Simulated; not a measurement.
# 2H-MoS2 on NbN(111): work function and capacitance, part 5 of 6

Wanted: Δφ, ε and EOT of 2H-MoS2 on NbN(111).

Plane-wave DFT, PBE-D3(BJ), built-in PAW.

So far, work function, upper face (eV): step 2 (the bare metal) 4.77; step 3 (10 atoms, units 1) 4.74; step 10 (13 atoms, units 2) 4.80.

## Step 13: Response with the atoms held, 13 atoms, units 2

This step: plane-wave DFT, PBE-D3(BJ), built-in PAW; a film on a metal in a field, atoms held.

This step gave:

* equivalent conductor thickness p/(ε₀AE): 21.34 Å
* distance between the outer atoms: 18.98 Å
* vacuum-equivalent thickness: -0.2596 Å
* film thickness: 11.64 Å

Local field over the applied field, running mean. From the potentials at -0.1 and 0.1 V/Å; running mean over 2.486 and then 6.263 Å. Local field over applied field against z:

| z (Å) | local field over applied field |
| --- | --- |
| 5 | 0.741 |
| 6 | 0.645 |
| 7 | 0.484 |
| 8 | 0.327 |
| 9 | 0.178 |
| 10 | 0.0610 |
| 11 | 0.00528 |
| 12 | -0.00312 |
| 13 | 1.3e-4 |
| 14 | 1.4e-4 |
| 15 | 0.00213 |
| 16 | 0.00509 |
| 17 | 0.00791 |
| 18 | 0.0112 |
| 19 | 0.0225 |
| 20 | 0.0506 |
| 21 | 0.0835 |
| 22 | 0.103 |
| 23 | 0.108 |
| 24 | 0.112 |
| 25 | 0.122 |
| 26 | 0.158 |
| 27 | 0.237 |
| 28 | 0.360 |
| 29 | 0.508 |
| 30 | 0.661 |
| 31 | 0.808 |
| 32 | 0.917 |

The induced electron density oscillates, so the rows of the table below give means over windows of 1 Å about each position, cut where the curve ends. Its maxima inside the range that stand out by 2 % of the span (Å: e/Å³ per V/Å): 7.6: 0.00384, 9.1: -1.8e-4, 10.3: 2.5e-4, 11.5: 9.0e-5, 16.7: 1.4e-4, 19.0: 1.8e-4, 19.9: 2.5e-4, 21.0: 3.9e-4, 24.1: 0.00164, 26.9: 4.9e-4, 28.1: -8.7e-4. Its minima: 8.6: -0.00158, 9.4: -5.2e-4, 11.0: -8.0e-5, 14.0: -7.5e-5, 17.6: -2.0e-4, 19.5: 8.0e-6, 20.4: -7.4e-4, 22.8: -0.00167, 26.3: -4.0e-4, 27.8: -0.00107, 29.0: -0.00362.

Electrons, planar mean, per unit field. Induced electron density against z; means over each step:

z (Å), induced electron density (e/Å³ per V/Å) and a bar from the least value:
```
        5    0.00019 ################
        6    0.00094 ####################
        7    0.00296 ##############################
        8    0.00197 #########################
        9   -0.00067 ############
       10    0.00011 ################
       11    0.00000 ###############
       12    0.00001 ###############
       13   -0.00002 ###############
       14   -0.00001 ###############
       15   -0.00001 ###############
       16    0.00001 ###############
       17   -0.00004 ###############
       18   -0.00011 ###############
       19    0.00010 ################
       20   -0.00013 ###############
       21    0.00007 ################
       22   -0.00068 ############
       23   -0.00107 ##########
       24    0.00122 #####################
       25    0.00054 ##################
       26   -0.00021 ##############
       27    0.00018 ################
       28   -0.00108 ##########
       29   -0.00307 
       30   -0.00109 ##########
       31   -0.00015 ###############
       32   -0.00002 ###############
```

From the metal's top layer to the film's top atom it is 11.6 Å, gap included. Seen from far outside, the potential is that of a bare conductor whose surface lies 0.26 Å over the top atom: the vacuum-equivalent thickness, -0.26 Å.

## Step 14: Field on, atoms free, 13 atoms, units 2, field 0.1 V/Å

This step: plane-wave DFT, PBE-D3(BJ), built-in PAW.

The same pair of relaxations in the field for this thickness.

input.yaml reads:

```yaml
crystal:
  lattice:
    - [3.18, 0.0, 0.0]
    - [-1.59, 2.753960784, 0.0]
    - [0.0, 0.0, 38.0835507972]
  atoms:
    - { symbol: Nb, position: [0.6666666667, 0.3333333333, 0.2363225018] }
    - { symbol: "N", position: [0.0, 0.0, 0.2689628201] }
    - { symbol: Nb, position: [0.3333333333, 0.6666666667, 0.3016031384] }
    - { symbol: "N", position: [0.6666666667, 0.3333333333, 0.3349733286] }
    - { symbol: Nb, position: [0.0, 0.0, 0.3691699384] }
    - { symbol: "N", position: [0.3333333333, 0.6666666667, 0.4012633772] }
    - { symbol: Nb, position: [0.6666666667, 0.3333333333, 0.4290136313] }
    - { symbol: S, position: [0.6666666667, 0.3333333333, 0.4940378802] }
    - { symbol: Mo, position: [0.3333333333, 0.6666666667, 0.5358619464] }
    - { symbol: S, position: [0.6666666667, 0.3333333333, 0.5765052637] }
    - { symbol: S, position: [0.3333333333, 0.6666666667, 0.6529583925] }
    - { symbol: Mo, position: [0.6666666667, 0.3333333333, 0.6938326205] }
    - { symbol: S, position: [0.3333333333, 0.6666666667, 0.7347470784] }
kpoints:
  mp_grid: { grid: [12, 12, 1] }
hamiltonian:
  xc: pbe
  dispersion: d3bj
scf:
  occupations: { method: fermi_dirac, width: 0.1 }
  convergence: { dr2_threshold: 1.0e-10 }
efield:
  axis: 3
  dipole_correction: true
  ramp_position: 0.97
  ramp_width: 0.06
  amplitude: 0.1
relax:
  f_tol: 0.001
  max_steps: 60
  constraints: [{ sites: [0, 1, 2] }]
output:
  write_potential: true
  write_density: true
  volumetric_format: npy
```

Run with:

```sh
> dft run input.yaml --threads 4 --pin off --max-ram 8192MiB --backend cpu --events-out ev --progress --plain --runs-dir out
```

Numbers of over 12 decimals in the logs are rounded to 6 here.

Log:

```text
[...]
Crystal: 13 atoms, lattice volume = 333.520 Å³
Basis set: ecut = 420 eV, 6559 PW (Γ), exchange–correlation on 48×48×512 points (8 copies of the dense FFT grid, shifted against one another)
Bands: 73, of which v1, the nominal top of the filled ones, is band 60 counted from 1 (59 counted from 0)
Symmetry: 6 space group operations
[...]
- { symbol: N, position: [0.333333, 0.666667, 0.401260] }
    - { symbol: Nb, position: [0.666667, 0.333333, 0.429015] }
    - { symbol: S, position: [0.666667, 0.333333, 0.494049] }
    - { symbol: Mo, position: [0.333333, 0.666667, 0.535860] }
    - { symbol: S, position: [0.666667, 0.333333, 0.576512] }
    - { symbol: S, position: [0.333333, 0.666667, 0.653029] }
    - { symbol: Mo, position: [0.666667, 0.333333, 0.693895] }
    - { symbol: S, position: [0.333333, 0.666667, 0.734817] }
[key lines of the parts left out:]
SCF converged after 8 iterations
Free energy (F): -32896.436444 eV
Fermi energy:    6.518862 eV
Dipole field:    D = 0.055901 V/Å  (p = 0.103035 e·Å, saw-weighted, corrected)
```

Elapsed: 45 s, on 4 threads of Intel Xeon 6975P-C (Granite Rapids), shared host; peak memory 1.1 GiB; 2.9 min of CPU time.

Hardly anything moved in the relaxation; the energy changed by under 0.2 meV an atom.

The relaxation took 5 steps and lowered the energy by 6.0e-6 eV; the largest force on the free atoms ends at 3.2e-4 eV/Å.

The dipole is 0.103 e·Å.

## Step 15: Relaxing in the field, 13 atoms, units 2, field -0.1 V/Å

The opposite sign, again from the field-free geometry; the difference of the two cancels what relaxes without a field.

input.yaml, as its differences from that of step 14:

```diff
@@ -32,3 +32,3 @@
   ramp_width: 0.06
-  amplitude: 0.1
+  amplitude: -0.1
 relax:
```

Log:

```text
[...]
Crystal: 13 atoms, lattice volume = 333.520 Å³
Basis set: ecut = 420 eV, 6559 PW (Γ), exchange–correlation on 48×48×512 points (8 copies of the dense FFT grid, shifted against one another)
Bands: 73, of which v1, the nominal top of the filled ones, is band 60 counted from 1 (59 counted from 0)
Symmetry: 6 space group operations
[...]
- { symbol: N, position: [0.333333, 0.666667, 0.401254] }
    - { symbol: Nb, position: [0.666667, 0.333333, 0.429013] }
    - { symbol: S, position: [0.666667, 0.333333, 0.494033] }
    - { symbol: Mo, position: [0.333333, 0.666667, 0.535873] }
    - { symbol: S, position: [0.666667, 0.333333, 0.576511] }
    - { symbol: S, position: [0.333333, 0.666667, 0.653028] }
    - { symbol: Mo, position: [0.666667, 0.333333, 0.693913] }
    - { symbol: S, position: [0.333333, 0.666667, 0.734822] }
[key lines of the parts left out:]
SCF converged after 8 iterations
Free energy (F): -32896.436500 eV
Fermi energy:    6.669104 eV
Dipole field:    D = -0.056271 V/Å  (p = -0.103716 e·Å, saw-weighted, corrected)
```

Elapsed: 42 s, on 4 threads; peak memory 1.1 GiB.

No atom moved by 0.005 Å in the relaxation.

The relaxation took 5 steps and lowered the energy by 6.3e-6 eV; the largest force on the free atoms ends at 4.2e-4 eV/Å.

The dipole is -0.104 e·Å.

## Step 16: Response with the atoms relaxed, 13 atoms, units 2

This step: plane-wave DFT, PBE-D3(BJ), built-in PAW; a film on a metal in a field, atoms relaxed.

Numbers from this step:

```yaml
equivalent_conductor_thickness_p_eps_0ae: 21.36 Å
vacuum_equivalent_thickness: -0.2750 Å
film_thickness: 11.65 Å
```

Local field over the applied field, running mean. From the potentials at -0.1 and 0.1 V/Å; running mean over 2.486 and then 6.263 Å. Table of local field over applied field by z:

z (Å), local field over applied field and a bar from the least value:
```
        5      0.740 ########################
        6      0.645 #####################
        7      0.484 ################
        8      0.327 ###########
        9      0.179 ######
       10      0.064 ##
       11      0.005 
       12     -0.005 
       13     -0.001 
       14      0.001 
       15      0.000 
       16     -0.003 
       17      0.003 
       18      0.013 #
       19      0.025 #
       20      0.049 ##
       21      0.081 ###
       22      0.100 ###
       23      0.110 ####
       24      0.114 ####
       25      0.122 ####
       26      0.158 #####
       27      0.237 ########
       28      0.364 ############
       29      0.509 #################
       30      0.660 ######################
       31      0.802 ##########################
       32      0.916 ##############################
```

From the metal's top layer to the film's top atom it is 11.6 Å, gap included. Seen from far outside, the potential is that of a bare conductor whose surface lies 0.28 Å over the top atom: the vacuum-equivalent thickness, -0.28 Å.

## Step 17: Film on the metal, relaxed, 16 atoms, units 3

This step: plane-wave DFT, PBE-D3(BJ), built-in PAW.

System of this step: 3 units of 2H-MoS2 on NbN(111). The cell holds 16 atoms: 4 Nb, 3 N, 6 S and 3 Mo. Its edges and angles: a = 3.180 Å, b = 3.180 Å, c = 44.346 Å, α = 90.0°, β = 90.0°, γ = 120.0°. Regions: metal, 7 atoms (4 Nb and 3 N); film, 9 atoms (6 S and 3 Mo). Vacuum lies along c.

The next thickness, treated alike, to see whether the work function has settled and what the added layers screen.

input.yaml reads:

```yaml
crystal:
  lattice:
    - [3.18, 0.0, 0.0]
    - [-1.59, 2.753960784, 0.0]
    - [0.0, 0.0, 44.3461485352]
  atoms:
    - { symbol: Nb, position: [0.66666667, 0.33333333, 0.2029488534] }
    - { symbol: "N", position: [0.0, 0.0, 0.2309796805] }
    - { symbol: Nb, position: [0.33333333, 0.66666667, 0.2590105076] }
    - { symbol: "N", position: [0.66666667, 0.33333333, 0.2870413346] }
    - { symbol: Nb, position: [0.0, 0.0, 0.3150721617] }
    - { symbol: "N", position: [0.33333333, 0.66666667, 0.3431029887] }
    - { symbol: Nb, position: [0.66666667, 0.33333333, 0.3711338158] }
    - { symbol: S, position: [0.66666667, 0.33333333, 0.4410384209] }
    - { symbol: Mo, position: [0.33333334, 0.66666666, 0.4778240025] }
    - { symbol: S, position: [0.66666667, 0.33333333, 0.5146095842] }
    - { symbol: S, position: [0.33333334, 0.66666666, 0.582259202] }
    - { symbol: Mo, position: [0.66666667, 0.33333333, 0.6190447837] }
    - { symbol: S, position: [0.33333334, 0.66666666, 0.6558303654] }
    - { symbol: S, position: [0.66666667, 0.33333333, 0.7234799832] }
    - { symbol: Mo, position: [0.33333334, 0.66666666, 0.7602655649] }
    - { symbol: S, position: [0.66666667, 0.33333333, 0.7970511466] }
kpoints:
  mp_grid: { grid: [12, 12, 1] }
hamiltonian:
  xc: pbe
  dispersion: d3bj
scf:
  occupations: { method: fermi_dirac, width: 0.1 }
  convergence: { dr2_threshold: 1.0e-09 }
efield:
  axis: 3
  dipole_correction: true
  ramp_position: 0.97
  ramp_width: 0.06
relax:
  f_tol: 0.005
  max_steps: 90
  constraints: [{ sites: [0, 1, 2] }]
output:
  write_potential: true
  write_density: true
  volumetric_format: npy
```

Log:

```text
[...]
Crystal: 16 atoms, lattice volume = 388.366 Å³
Basis set: ecut = 420 eV, 7625 PW (Γ), exchange–correlation on 48×48×600 points (8 copies of the dense FFT grid, shifted against one another)
Bands: 89, of which v1, the nominal top of the filled ones, is band 73 counted from 1 (72 counted from 0)
Symmetry: 6 space group operations
[...]
- { symbol: S, position: [0.666667, 0.333333, 0.495084] }
    - { symbol: S, position: [0.333333, 0.666667, 0.560646] }
    - { symbol: Mo, position: [0.666667, 0.333333, 0.595728] }
    - { symbol: S, position: [0.333333, 0.666667, 0.630811] }
    - { symbol: S, position: [0.666667, 0.333333, 0.696676] }
    - { symbol: Mo, position: [0.333333, 0.666667, 0.731775] }
    - { symbol: S, position: [0.666667, 0.333333, 0.766911] }
[key lines of the parts left out:]
SCF converged after 11 iterations
Free energy (F): -39660.472634 eV
Fermi energy:    7.211310 eV
Dipole field:    D = -0.000621 V/Å  (p = -0.001334 e·Å, saw-weighted, corrected)
Work function:   Φ+ = 4.8188 eV   Φ− = 4.7912 eV
```

It took 4.8 min on 4 threads; peak memory 1.5 GiB; 18 min of CPU time.

Step by step:

| step | energy less that of the first step (eV) | largest force component (eV/Å) |
| --- | --- | --- |
| 1 | 0.0000 | 1.2530 |
| 2 | -0.4342 | 0.6625 |
| 3 | -0.6866 | 0.4683 |
| 4 | -0.8293 | 0.4879 |
| 5 | -0.9053 | 0.4425 |
| 6 | -0.9444 | 0.0961 |
| 7 | -0.9699 | 0.0501 |
| 8 | -0.9922 | 0.0314 |
| 9 | -1.0072 | 0.0217 |
| 10 | -1.0159 | 0.0208 |
| 11 | -1.0161 | 0.0305 |
| 12 | -1.0162 | 0.0306 |
| 13 | -1.0168 | 0.0251 |
| 14 | -1.0169 | 0.0097 |
| 15 | -1.0169 | 0.0061 |
| 16 | -1.0169 | 0.0010 |

Forces are held to the 6 operations that the run works with; a distortion that breaks them can't arise in this run.

The atoms that moved most (Å):

| atom | dx | dy | dz | length |
| --- | --- | --- | --- | --- |
| S16 | 0.000 | 0.000 | -1.337 | 1.337 |
| Mo15 | 0.000 | 0.000 | -1.263 | 1.263 |
| S14 | 0.000 | 0.000 | -1.189 | 1.189 |
| S13 | 0.000 | 0.000 | -1.109 | 1.109 |
| Mo12 | 0.000 | 0.000 | -1.034 | 1.034 |
| S11 | 0.000 | 0.000 | -0.958 | 0.958 |
| S10 | 0.000 | 0.000 | -0.866 | 0.866 |
| Mo9 | 0.000 | 0.000 | -0.782 | 0.782 |

The relaxed structure:

```cif
data_structure
_symmetry_space_group_name_H-M 'P 1'
_symmetry_Int_Tables_number 1
_cell_length_a 3.1800
_cell_length_b 3.1800
_cell_length_c 44.3461
_cell_angle_alpha 90.000
_cell_angle_beta 90.000
_cell_angle_gamma 120.000
_cell_volume 388.37
loop_
_atom_site_label
_atom_site_type_symbol
_atom_site_fract_x
_atom_site_fract_y
_atom_site_fract_z
_atom_site_occupancy
Nb1 Nb 0.66667 0.33333 0.20295 1
N2 N 0.00000 0.00000 0.23098 1
Nb3 Nb 0.33333 0.66667 0.25901 1
N4 N 0.66667 0.33333 0.28767 1
Nb5 Nb 0.00000 0.00000 0.31704 1
N6 N 0.33333 0.66667 0.34459 1
Nb7 Nb 0.66667 0.33333 0.36843 1
S8 S 0.66667 0.33333 0.42427 1
Mo9 Mo 0.33333 0.66667 0.46018 1
S10 S 0.66667 0.33333 0.49508 1
S11 S 0.33333 0.66667 0.56065 1
Mo12 Mo 0.66667 0.33333 0.59573 1
S13 S 0.33333 0.66667 0.63081 1
S14 S 0.66667 0.33333 0.69668 1
Mo15 Mo 0.33333 0.66667 0.73177 1
S16 S 0.66667 0.33333 0.76691 1
```

Running mean over 2.486 and then 6.263 Å of the planar mean; the ramp of the sawtooth is left out. Table of electron's electrostatic potential energy less the Fermi level by z:

z (Å), electron's electrostatic potential energy less the Fermi level (eV) and a bar from the least value:
```
        4        4.6 ##############################
        5        3.6 ############################
        6        1.4 ########################
        7       -1.4 ####################
        8       -4.3 ###############
        9       -7.3 ##########
       10      -10.0 ######
       11      -12.2 ##
       12      -13.4 #
       13      -13.7 
       14      -13.3 #
       15      -12.1 ###
       16      -10.9 ####
       17      -10.7 #####
       18      -10.3 #####
       19       -9.4 #######
       20       -7.9 #########
       21       -6.9 ###########
       22       -6.8 ###########
       23       -7.0 ###########
       24       -7.0 ###########
       25       -6.7 ###########
       26       -6.5 ############
       27       -6.5 ############
       28       -6.7 ###########
       29       -6.9 ###########
       30       -6.9 ###########
       31       -6.6 ###########
       32       -6.4 ############
       33       -5.9 #############
       34       -4.6 ###############
       35       -2.3 ##################
       36        0.4 #######################
       37        2.9 ###########################
       38        4.3 #############################
       39        4.8 ##############################
       40        4.8 ##############################
```

The relaxation took 16 steps and lowered the energy by 1.0 eV; the largest force on the free atoms ends at 9.8e-4 eV/Å.

The work function is now 4.82 eV, +0.05 eV from the bare metal.

## Step 18: Atoms held, 16 atoms, units 3, field 0.1 V/Å

input.yaml reads:

```yaml
crystal:
  lattice:
    - [3.18, 0.0, 0.0]
    - [-1.59, 2.753960784, 0.0]
    - [0.0, 0.0, 44.3461485352]
  atoms:
    - { symbol: Nb, position: [0.6666666667, 0.3333333333, 0.2029488534] }
    - { symbol: "N", position: [0.0, 0.0, 0.2309796805] }
    - { symbol: Nb, position: [0.3333333333, 0.6666666667, 0.2590105076] }
    - { symbol: "N", position: [0.6666666667, 0.3333333333, 0.2876680958] }
    - { symbol: Nb, position: [0.0, 0.0, 0.3170357202] }
    - { symbol: "N", position: [0.3333333333, 0.6666666667, 0.3445936769] }
    - { symbol: Nb, position: [0.6666666667, 0.3333333333, 0.3684277843] }
    - { symbol: S, position: [0.6666666667, 0.3333333333, 0.4242679557] }
    - { symbol: Mo, position: [0.3333333333, 0.6666666667, 0.4601808854] }
    - { symbol: S, position: [0.6666666667, 0.3333333333, 0.4950835576] }
    - { symbol: S, position: [0.3333333333, 0.6666666667, 0.5606455925] }
    - { symbol: Mo, position: [0.6666666667, 0.3333333333, 0.5957278669] }
    - { symbol: S, position: [0.3333333333, 0.6666666667, 0.6308114307] }
    - { symbol: S, position: [0.6666666667, 0.3333333333, 0.6966756877] }
    - { symbol: Mo, position: [0.3333333333, 0.6666666667, 0.7317747552] }
    - { symbol: S, position: [0.6666666667, 0.3333333333, 0.7669110713] }
kpoints:
  mp_grid: { grid: [12, 12, 1] }
hamiltonian:
  xc: pbe
  dispersion: d3bj
scf:
  occupations: { method: fermi_dirac, width: 0.1 }
  convergence: { dr2_threshold: 1.0e-10 }
efield:
  axis: 3
  dipole_correction: true
  ramp_position: 0.97
  ramp_width: 0.06
  amplitude: 0.1
output:
  write_potential: true
  write_density: true
  volumetric_format: npy
```

Log:

```text
[...]
Crystal: 16 atoms, lattice volume = 388.366 Å³
Basis set: ecut = 420 eV, 7625 PW (Γ)
Bands: 89, of which v1, the nominal top of the filled ones, is band 73 counted from 1 (72 counted from 0)
Symmetry: 6 space group operations
[...]
k-points: 19 of 144 (time reversal used)
[...]
k-point 0: bands = [... 69 lower, 6.2803, 6.2803, 6.3495, 6.5609, 6.7248, 7.2533, 7.2533, 7.4478, ... 12 higher]
  k-point 1: bands = [... 69 lower, 6.2281, 6.2792, 6.3749, 6.5204, 6.6542, 7.2353, 7.3408, 7.4624, ... 12 higher]
  k-point 2: bands = [... 69 lower, 5.8765, 5.9715, 6.0737, 6.6813, 6.8411, 7.2320, 7.4827, 7.7089, ... 12 higher]
  k-point 18: bands = [... 69 lower, 6.1080, 6.1795, 6.3303, 7.3232, 7.4266, 7.5293, 7.5994, 7.6799, ... 12 higher]
[key lines of the parts left out:]
SCF converged after 26 iterations
Free energy (F): -39660.479016 eV
Fermi energy:    7.110139 eV
Dipole field:    D = 0.059624 V/Å  (p = 0.127968 e·Å, saw-weighted, corrected)
```

The job ended after 32 s (4 threads; peak memory 1.5 GiB).

The dipole is 0.128 e·Å.

## Step 19: Single point, 16 atoms, units 3, field -0.1 V/Å

input.yaml, as its differences from that of step 18:

```diff
@@ -35,3 +35,3 @@
   ramp_width: 0.06
-  amplitude: 0.1
+  amplitude: -0.1
 output:
```

Log:

```text
[...]
Crystal: 16 atoms, lattice volume = 388.366 Å³
Basis set: ecut = 420 eV, 7625 PW (Γ)
Bands: 89, of which v1, the nominal top of the filled ones, is band 73 counted from 1 (72 counted from 0)
Symmetry: 6 space group operations
[...]
k-points: 19 of 144 (time reversal used)
[...]
k-point 0: bands = [... 69 lower, 6.4723, 6.4723, 6.4966, 6.7347, 6.7953, 7.4453, 7.4453, 7.6413, ... 12 higher]
  k-point 1: bands = [... 69 lower, 6.3086, 6.4628, 6.5668, 6.5769, 6.8555, 7.4280, 7.5327, 7.6560, ... 12 higher]
  k-point 2: bands = [... 69 lower, 6.0270, 6.0691, 6.2627, 6.8731, 7.0504, 7.4222, 7.6742, 7.9031, ... 12 higher]
  k-point 18: bands = [... 69 lower, 6.2534, 6.3712, 6.5227, 7.5138, 7.6177, 7.7155, 7.7211, 7.7609, ... 12 higher]
[key lines of the parts left out:]
SCF converged after 24 iterations
Free energy (F): -39660.479318 eV
Fermi energy:    7.303014 eV
Dipole field:    D = -0.061333 V/Å  (p = -0.131635 e·Å, saw-weighted, corrected)
```

Elapsed: 31 s, on 4 threads; peak memory 1.5 GiB.

The dipole is -0.132 e·Å.

## Step 20: Response with the atoms held, 16 atoms, units 3

This step: plane-wave DFT, PBE-D3(BJ), built-in PAW; a film on a metal in a field, atoms held.

Local field over the applied field, running mean. From the potentials at -0.1 and 0.1 V/Å; running mean over 2.486 and then 6.263 Å. Table of local field over applied field by z:

| z (Å) | local field over applied field |
| --- | --- |
| 6 | 0.645 |
| 8 | 0.327 |
| 10 | 0.0611 |
| 12 | -0.00316 |
| 14 | -5.9e-5 |
| 16 | 0.00379 |
| 18 | 0.00854 |
| 20 | 0.0388 |
| 22 | 0.0788 |
| 24 | 0.0856 |
| 26 | 0.103 |
| 28 | 0.115 |
| 30 | 0.118 |
| 32 | 0.160 |
| 34 | 0.357 |
| 36 | 0.657 |
| 38 | 0.915 |

From the metal's top layer to the film's top atom it is 17.7 Å, gap included. Seen from far outside, the potential is that of a bare conductor whose surface lies 0.29 Å under the top atom: the vacuum-equivalent thickness, 0.29 Å.

[end of part 5 of 6]

[Logs are printed without paths, hosts, clocks, repeated set-up lines and the standing remarks that a program may print on its own settings, such as how far it seeks lower states.]

[Hosts, paths, dates, database ids (printed as entryN), source tags and the programs' standing remarks are cut or masked in the printed files.]

[Maps of the electrostatic potential energy from the program leave out the sawtooth potential of an applied field or a dipole correction, so their vacuum need not be flat; planar profiles and work functions include it.]
